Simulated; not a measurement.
The crystal is MoSSe/MoSSe (bilayer of trigonal-prismatic sheets).

The cell holds 6 atoms: 2 Mo, 2 S and 2 Se. Its edges and angles: a = 3.217 Å, b = 3.217 Å, c = 42.000 Å, α = 90.0°, β = 90.0°, γ = 120.0°. Regions: layer 1 (MoSSe), 3 atoms (1 Mo, 1 S and 1 Se); layer 2 (MoSSe), 3 atoms (1 Mo, 1 S and 1 Se). Vacuum lies along c.

```xyz
6
Lattice="3.2168 0.0000 0.0000 -1.6084 2.7858 0.0000 0.0000 0.0000 42.0000" Properties=species:S:1:pos:R:3
Mo    0.0000    1.8572   18.0164
S     1.6084    0.9286   19.5466
Se    1.6084    0.9286   16.3074
Mo    1.6084    0.9286   24.1596
S     0.0000    0.0000   25.6926
Se    0.0000    0.0000   22.4528
```

The structure was relaxed with PBE-D3(BJ). The runs that relaxed it are not among those shown.

Gaps computed with an electronic-structure code without a self-energy: PBE 0.87 eV.

Q: What gap should G0W0 on PBE give (6×6×1 mesh, 555 empty bands, screening to 75 eV, PAW set soft_1 files)?

About 1.36 eV: on its mesh the run moves the gap from 0.87 eV by +0.50 eV. A band edge moves to another state on the way. Bands and cutoff are finite, so the gap is not at the basis limit. The miss can reach some tenths of an eV and take either sign; the mesh is an error of its own. The mesh in the plane is coarse for a sheet; gap and any exciton binding can still move on denser ones. The many-body steps are scalar-relativistic: spin-orbit coupling is not in them.

What the underlying runs cost (PBE, MoSeS, 6 atoms, cutoff 420 eV), all on 4 threads of Intel Xeon Platinum 8375C at 2.90GHz (Ice Lake), shared host:

| run | k-mesh | empty bands | screening cutoff | frequencies | wall time |
| --- | --- | --- | --- | --- | --- |
| SCF and bands | 9×9×1 | – | – | – | 15 s |
| G0W0 | 6×6×1 | 555 | 75 eV | contour deformation | 7.8 min |

[Paths, hosts, dates, memory and timing lines, banners, echoed tables and standing remarks are left out of the program output.]

[Logs are printed without paths, hosts, clocks, repeated set-up lines and the standing remarks that a program may print on its own settings, such as how far it seeks lower states.]

[Runs of the session that timed out or met a known fault of the program may be left out.]

[Cells called generated may have been cut or substituted from an entry of the Crystallography Open Database or the Materials Project.]

[Hosts, paths, dates, database ids (printed as entryN), source tags and the programs' standing remarks are cut or masked in the printed files.]
